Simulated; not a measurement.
# Puckered GeSe bilayer (AA) in a perpendicular field, part 3 of 3

What dipole does a perpendicular field induce in the puckered GeSe bilayer (AA), and does the gap follow? A positive field points along +c.

Plane-wave DFT, PBE-D3(BJ), built-in PAW.

So far, gap along the path (eV): step 3 (atoms held, field 0, start network) 0.967; step 5 (field -0.05 V/Å) 0.957; step 6 (field 0.1 V/Å) 0.945; step 7 (field -0.1 V/Å) 0.945; step 8 (field 0.2 V/Å) 0.917.

### 9. Single point, field -0.2 V/Å

File input.yaml:

```yaml
crystal:
  lattice:
    - [4.2537945999, 0.0, 0.0]
    - [0.0, 3.9483940563, 0.0]
    - [0.0, 0.0, 26.4462486455]
  atoms:
    - { symbol: Ge, position: [0.0457670497, 0.0, 0.3438328204] }
    - { symbol: Se, position: [0.4554800916, 0.5, 0.3403129162] }
    - { symbol: Se, position: [0.9584283741, 0.0, 0.4401674573] }
    - { symbol: Ge, position: [0.5403244846, 0.5, 0.4373853276] }
    - { symbol: Ge, position: [0.0403244846, 0.0, 0.5626146724] }
    - { symbol: Se, position: [0.4584283741, 0.5, 0.5598325427] }
    - { symbol: Se, position: [0.9554800916, 0.0, 0.6596870838] }
    - { symbol: Ge, position: [0.5457670497, 0.5, 0.6561671796] }
kpoints:
  mp_grid: { grid: [10, 12, 1] }
  band_path:
    path:
      - [0, 0, 0]
      - [0.5, 0, 0]
      - [0.5, 0.5, 0]
      - [0, 0, 0]
      - [0, 0.5, 0]
      - [0.5, 0.5, 0]
    npoints: 16
hamiltonian:
  xc: pbe
  dispersion: d3bj
scf:
  occupations: { method: fermi_dirac, width: 0.02585 }
  convergence: { dr2_threshold: 1.0e-10 }
efield:
  axis: 3
  dipole_correction: true
  ramp_position: 0.9584
  ramp_width: 0.0832
  amplitude: -0.2
output:
  write_potential: true
  write_density: true
  volumetric_format: npy
```

Launch:

```bash
> dft run input.yaml --threads 4 --pin off --max-ram 8192MiB --backend cpu --events-out ev --progress --plain --runs-dir out
```

Numbers of over 12 decimals in the logs are rounded to 6 here.

Output:

```text
[...]
Crystal: 8 atoms, lattice volume = 444.182 Å³
Basis set: ecut = 420 eV, 8663 PW (Γ)
Bands: 72, of which v1, the nominal top of the filled ones, is band 60 counted from 1 (59 counted from 0)
Symmetry: 2 space group operations
k-points: 42 of 120 (time reversal used)
[...]
k-point 0: bands = [... 56 lower, -1.0250, -0.9142, -0.1886, 0.2550, 2.3776, 3.2966, 3.5720, 3.7499, ... 8 higher]
  k-point 1: bands = [... 56 lower, -0.8935, -0.7507, -0.2101, 0.2738, 2.3475, 3.3267, 3.7947, 3.9520, ... 8 higher]
  k-point 2: bands = [... 56 lower, -0.6802, -0.4781, -0.2225, 0.3025, 2.2815, 3.3991, 3.7034, 3.8147, ... 8 higher]
  k-point 41: bands = [... 56 lower, -1.5478, -1.5432, -0.4716, -0.4502, 3.5563, 3.5937, 4.1873, 4.1884, ... 8 higher]
[key lines of the parts left out:]
SCF converged after 15 iterations
Free energy (F): -39060.250196 eV
Fermi energy:    1.417880 eV
Dipole field:    D = -0.079868 V/Å  (p = -0.196052 e·Å, saw-weighted, corrected)
```

It took 4.8 min on 4 threads of Intel Xeon at 2.50GHz (Skylake/Cascade Lake), shared host; peak memory 1.8 GiB.

The dipole is -0.196 e·Å, and the gap 0.917 eV.

### 10. Single point, field 0.3 V/Å

Edit input.yaml of step 9 so:

```diff
@@ -34,5 +34,5 @@
   dipole_correction: true
-  ramp_position: 0.9584
-  ramp_width: 0.0832
-  amplitude: -0.2
+  ramp_position: 0.9557
+  ramp_width: 0.0886
+  amplitude: 0.3
 output:
```

Output:

```text
[...]
Crystal: 8 atoms, lattice volume = 444.182 Å³
Basis set: ecut = 420 eV, 8663 PW (Γ)
Bands: 72, of which v1, the nominal top of the filled ones, is band 60 counted from 1 (59 counted from 0)
Symmetry: 2 space group operations
k-points: 42 of 120 (time reversal used)
[...]
k-point 0: bands = [... 56 lower, -1.0062, -0.9060, -0.1951, 0.2571, 2.3656, 3.2876, 3.5552, 3.7599, ... 8 higher]
  k-point 1: bands = [... 56 lower, -0.9076, -0.7410, -0.2151, 0.2753, 2.3362, 3.3178, 3.7763, 3.9628, ... 8 higher]
  k-point 2: bands = [... 56 lower, -0.6885, -0.4827, -0.2197, 0.3032, 2.2717, 3.3906, 3.6863, 3.8266, ... 8 higher]
  k-point 41: bands = [... 56 lower, -1.5537, -1.5468, -0.4768, -0.4448, 3.5401, 3.5958, 4.1880, 4.1893, ... 8 higher]
[key lines of the parts left out:]
SCF converged after 14 iterations
Free energy (F): -39060.274707 eV
Fermi energy:    1.420510 eV
Dipole field:    D = 0.119840 V/Å  (p = 0.294171 e·Å, saw-weighted, corrected)
```

Run time: 4.9 min. Hardware: 4 threads; peak memory 1.8 GiB.

The dipole is 0.294 e·Å, and the gap 0.885 eV.

### 11. Single point, field -0.3 V/Å

Edit input.yaml of step 10 so:

```diff
@@ -36,3 +36,3 @@
   ramp_width: 0.0886
-  amplitude: 0.3
+  amplitude: -0.3
 output:
```

Output:

```text
[...]
Crystal: 8 atoms, lattice volume = 444.182 Å³
Basis set: ecut = 420 eV, 8663 PW (Γ)
Bands: 72, of which v1, the nominal top of the filled ones, is band 60 counted from 1 (59 counted from 0)
Symmetry: 2 space group operations
k-points: 42 of 120 (time reversal used)
[...]
k-point 0: bands = [... 56 lower, -1.0062, -0.9060, -0.1951, 0.2571, 2.3656, 3.2875, 3.5552, 3.7599, ... 8 higher]
  k-point 1: bands = [... 56 lower, -0.9076, -0.7410, -0.2151, 0.2753, 2.3362, 3.3178, 3.7763, 3.9628, ... 8 higher]
  k-point 2: bands = [... 56 lower, -0.6885, -0.4827, -0.2197, 0.3032, 2.2717, 3.3906, 3.6863, 3.8266, ... 8 higher]
  k-point 41: bands = [... 56 lower, -1.5537, -1.5468, -0.4768, -0.4448, 3.5401, 3.5958, 4.1880, 4.1893, ... 8 higher]
[key lines of the parts left out:]
SCF converged after 14 iterations
Free energy (F): -39060.274707 eV
Fermi energy:    1.420512 eV
Dipole field:    D = -0.119840 V/Å  (p = -0.294172 e·Å, saw-weighted, corrected)
```

Wall time 5.1 min (4 threads); peak memory 1.8 GiB.

The dipole is -0.294 e·Å, and the gap 0.885 eV.

### 12. Atoms held, field 0.4 V/Å

Edit input.yaml of step 11 so:

```diff
@@ -34,5 +34,5 @@
   dipole_correction: true
-  ramp_position: 0.9557
-  ramp_width: 0.0886
-  amplitude: -0.3
+  ramp_position: 0.9206
+  ramp_width: 0.1588
+  amplitude: 0.4
 output:
```

Output:

```text
[...]
Crystal: 8 atoms, lattice volume = 444.182 Å³
Basis set: ecut = 420 eV, 8663 PW (Γ)
Bands: 72, of which v1, the nominal top of the filled ones, is band 60 counted from 1 (59 counted from 0)
Symmetry: 2 space group operations
k-points: 42 of 120 (time reversal used)
[...]
k-point 0: bands = [... 56 lower, -0.9885, -0.8961, -0.2040, 0.2597, 2.3482, 3.2704, 3.5333, 3.7713, ... 8 higher]
  k-point 1: bands = [... 56 lower, -0.9240, -0.7303, -0.2221, 0.2773, 2.3199, 3.3011, 3.7525, 3.9744, ... 8 higher]
  k-point 2: bands = [... 56 lower, -0.6998, -0.4893, -0.2159, 0.3041, 2.2577, 3.3758, 3.6663, 3.8377, ... 8 higher]
  k-point 41: bands = [... 56 lower, -1.5614, -1.5524, -0.4819, -0.4395, 3.5214, 3.5949, 4.1891, 4.1901, ... 8 higher]
[key lines of the parts left out:]
SCF converged after 14 iterations
Free energy (F): -39060.309033 eV
Fermi energy:    1.421063 eV
Dipole field:    D = 0.159850 V/Å  (p = 0.392385 e·Å, saw-weighted, corrected)
```

It took 4.9 min on 4 threads; peak memory 1.8 GiB.

The dipole is 0.392 e·Å, and the gap 0.851 eV.

### 13. Atoms held, field -0.4 V/Å

Edit input.yaml of step 12 so:

```diff
@@ -36,3 +36,3 @@
   ramp_width: 0.1588
-  amplitude: 0.4
+  amplitude: -0.4
 output:
```

Output:

```text
[...]
Crystal: 8 atoms, lattice volume = 444.182 Å³
Basis set: ecut = 420 eV, 8663 PW (Γ)
Bands: 72, of which v1, the nominal top of the filled ones, is band 60 counted from 1 (59 counted from 0)
Symmetry: 2 space group operations
k-points: 42 of 120 (time reversal used)
[...]
k-point 0: bands = [... 56 lower, -0.9885, -0.8961, -0.2040, 0.2597, 2.3482, 3.2703, 3.5333, 3.7713, ... 8 higher]
  k-point 1: bands = [... 56 lower, -0.9240, -0.7303, -0.2221, 0.2773, 2.3199, 3.3010, 3.7525, 3.9744, ... 8 higher]
  k-point 2: bands = [... 56 lower, -0.6998, -0.4893, -0.2159, 0.3041, 2.2577, 3.3758, 3.6663, 3.8377, ... 8 higher]
  k-point 41: bands = [... 56 lower, -1.5614, -1.5524, -0.4819, -0.4395, 3.5214, 3.5949, 4.1891, 4.1901, ... 8 higher]
[key lines of the parts left out:]
SCF converged after 15 iterations
Free energy (F): -39060.309033 eV
Fermi energy:    1.421061 eV
Dipole field:    D = -0.159849 V/Å  (p = -0.392383 e·Å, saw-weighted, corrected)
```

It took 5 min on 4 threads; peak memory 1.8 GiB.

The dipole is -0.392 e·Å, and the gap 0.851 eV.

### 14. Response, atoms held

This step: plane-wave DFT, PBE-D3(BJ), built-in PAW; response to a field along the normal, atoms held.

The dipoles give the slope, and the difference of two potentials shows where the field is screened.

Numbers from this step:

```yaml
equivalent_conductor_thickness_p_eps_0ae: 10.56 Å
distance_between_the_outer_atoms: 8.446 Å
```

Dipole of the cell against applied field:

```
applied field (V/Å)  dipole of the cell (e·Å)
             -0.400                    -0.392
             -0.300                    -0.294
             -0.200                    -0.196
             -0.100                   -0.0980
             -0.050                   -0.0490
              0.000                         0
              0.050                    0.0490
              0.100                     0.098
              0.200                     0.196
              0.300                     0.294
              0.400                     0.392
```

Local field over the applied field, running mean. From the potentials at -0.05 and 0.05 V/Å; running mean over 2.8 Å. Table of local field over applied field by z:

```
z (Å)  local field over applied field
    5                           0.993
    6                           0.947
    7                           0.737
    8                           0.401
    9                           0.121
   10                          0.0307
   11                          0.0263
   12                          0.0929
   13                           0.132
   14                           0.122
   15                          0.0466
   16                          0.0290
   17                          0.0525
   18                           0.264
   19                           0.585
   20                           0.883
   21                           0.982
   22                           0.998
```

Electrons, planar mean, per unit field. The induced electron density by z:

```
z (Å)  induced electron density (e/Å³ per V/Å)
  4.5                                   8.7e-6
  5.0                                   2.6e-5
  5.5                                   7.6e-5
  6.0                                   2.1e-4
  6.5                                   5.6e-4
  7.0                                  0.00139
  7.5                                  0.00295
  8.0                                  0.00409
  8.5                                  0.00171
  9.0                                  -4.6e-4
  9.5                                   2.9e-5
 10.0                                   1.5e-4
 10.5                                  -1.4e-4
 11.0                                   8.8e-5
 11.5                                   4.0e-4
 12.0                                  -4.9e-4
 12.5                                 -0.00193
 13.0                                  -8.1e-4
 13.5                                   1.0e-3
 14.0                                  0.00188
 14.5                                   2.8e-4
 15.0                                  -4.0e-4
 15.5                                  -3.7e-5
 16.0                                   1.3e-4
 16.5                                  -1.9e-4
 17.0                                   4.7e-5
 17.5                                   4.3e-4
 18.0                                 -0.00212
 18.5                                 -0.00411
 19.0                                 -0.00276
 19.5                                 -0.00127
 20.0                                  -5.1e-4
 20.5                                  -1.9e-4
 21.0                                  -6.8e-5
 21.5                                  -2.3e-5
 22.0                                  -7.7e-6
```

The smaller of the gaps on the path and on the k-mesh, counted as 0 under 0.03 eV. Gap against applied field:

```
applied field (V/Å)  gap (eV)
             -0.400     0.851
             -0.300     0.885
             -0.200     0.917
             -0.100     0.945
             -0.050     0.957
              0.000     0.967
              0.050     0.957
              0.100     0.945
              0.200     0.917
              0.300     0.885
              0.400     0.851
```

By hand: between -0.05 and 0.05 V/Å the dipole changes by 0.09803 e·Å, a slope of 0.9803 e·Å²/V. A perfect conductor of thickness t has p = ε₀AEt, so t = 180.95 × 0.9803 / 16.796 = 10.56 Å (e/ε₀ = 180.95 V·Å, A in Å²).

The induced dipole is that of a conductor 10.56 Å thick.

### 15. What came out

| Property | Result |
| --- | --- |
| gap without field | 0.967 eV |
| ionisation energy, upper face | 4.58 eV |
| electron affinity, upper face | 3.61 eV |
| equivalent conductor thickness, atoms held | 10.6 Å |

What this shows: The induced dipole equals that of a perfect conductor 10.56 Å thick, while the outer atoms lie 8.45 Å apart; an out-of-plane ε follows only once a thickness t is chosen, by 1 − 1/ε = 10.56 Å / t. The gap goes from 0.97 eV to 0.85 eV at -0.4 V/Å. With the field reversed the gap is 0.85 eV at 0.4 V/Å. Semilocal functionals give gaps that are too small, and excitons are not included. Spin-orbit coupling is left out.

[Logs are printed without paths, hosts, clocks, repeated set-up lines and the standing remarks that a program may print on its own settings, such as how far it seeks lower states.]

[Hosts, paths, dates, database ids (printed as entryN), source tags and the programs' standing remarks are cut or masked in the printed files.]

[Maps of the electrostatic potential energy from the program leave out the sawtooth potential of an applied field or a dipole correction, so their vacuum need not be flat; planar profiles and work functions include it.]
